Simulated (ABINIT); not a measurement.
## SnH2 (Fm-3m): zone-centre phonons

It takes space group Fm-3m (No. 225, cubic). The conventional cell has a = 5.351 Å, b = 5.351 Å, c = 5.351 Å, α = 90.00°, β = 90.00°, γ = 90.00°. Sn has 8 H at 2.32 Å nearest. Nearest to H lie 4 Sn at 2.32 Å. Farther neighbours are not listed.

```xyz
3
Lattice="-2.6755 0.0000 2.6755 0.0000 2.6755 2.6755 -2.6755 2.6755 0.0000" Properties=species:S:1:pos:R:3 pbc="T T T"
Sn    0.0000    0.0000    0.0000
H    -4.0132    4.0132    4.0132
H    -1.3377    1.3377    1.3377
```

| Quantity | Value |
| --- | --- |
| method | DFT PBE, scalar-relativistic, plane waves, PseudoDojo norm-conserving pseudopotentials |
| program | ABINIT 10.8.3 |
| settings of one run | cutoff 32 Ha, 8×8×8 k-mesh, nonlocal form spherical harmonics, methfessel-paxton occupations, smearing width 0.01 Ha, q point (0, 0, 0), tolvrs 1.00e-10 |
| notes | The structure was built from a prototype and need not be the compound’s stable phase. These are harmonic frequencies at zero temperature: anharmonic shifts and linewidths and thermal expansion are left out. In a metal the frequencies hang on the k mesh and the smearing, most of all near Kohn anomalies. A run on a mesh of wavevectors was begun and cut off at its time limit; it is not shown, and nothing is said of wavevectors that it left out. |
| space group after relaxation | Fm-3m |
| volume per atom | 12.8 Å³ |
| highest optical zone-centre mode (no LO-TO term) | 741.9 cm⁻¹ |
| lowest optical zone-centre mode | -318.3 cm⁻¹ |
| imaginary optical modes at the zone centre (no q mesh in this session) | yes |

At the PBE level the optical modes of SnH2 (Fm-3m) at the zone centre run from 318i to 742 cm⁻¹, so the structure is a saddle point, with 3 modes beyond 10i cm⁻¹ there. The base run prints -1.0 GPa, mostly the error of a finite basis; the relaxation, with a smoothed and higher cutoff, had brought the cell to rest.

Wall times in the study that this comes from, which may hold more runs than are used here (ABINIT, PBE, SnH2, 3 atoms), on shared hosts:

| run | k-mesh | cutoff | hardware | wall time |
| --- | --- | --- | --- | --- |
| single point | 6×6×6 | 32 Ha | 4 MPI ranks of Arm Neoverse V2 | 4.9 s |
| relax cell and atoms | 6×6×6 | 32 Ha | 4 MPI ranks of Arm Neoverse V2 | 24 s |
| relax cell and atoms | 8×8×8 | 40 Ha | 4 MPI ranks of Arm Neoverse V2 | 49 s |
| single point | 8×8×8 | 32 Ha | 4 MPI ranks of Arm Neoverse V2 | 11 s |
| zone-centre linear response | 8×8×8 | 32 Ha | 4 MPI ranks of Arm Neoverse V2 | 61 s |
| zone-centre analysis | 8×8×8 | 32 Ha | 1 thread of Arm Neoverse V2 | 0.51 s |

Each time is that of one step. Some steps read the files of earlier runs, which need not all be listed here.

[Host names and launcher messages were left out of these logs when they were recorded.]

[Logs are printed without paths, hosts, clocks, repeated set-up lines and the standing remarks that a program may print on its own settings, such as how far it seeks lower states.]

[Hosts, paths, dates, database ids (printed as entryN), source tags and the programs' standing remarks are cut or masked in the printed files.]
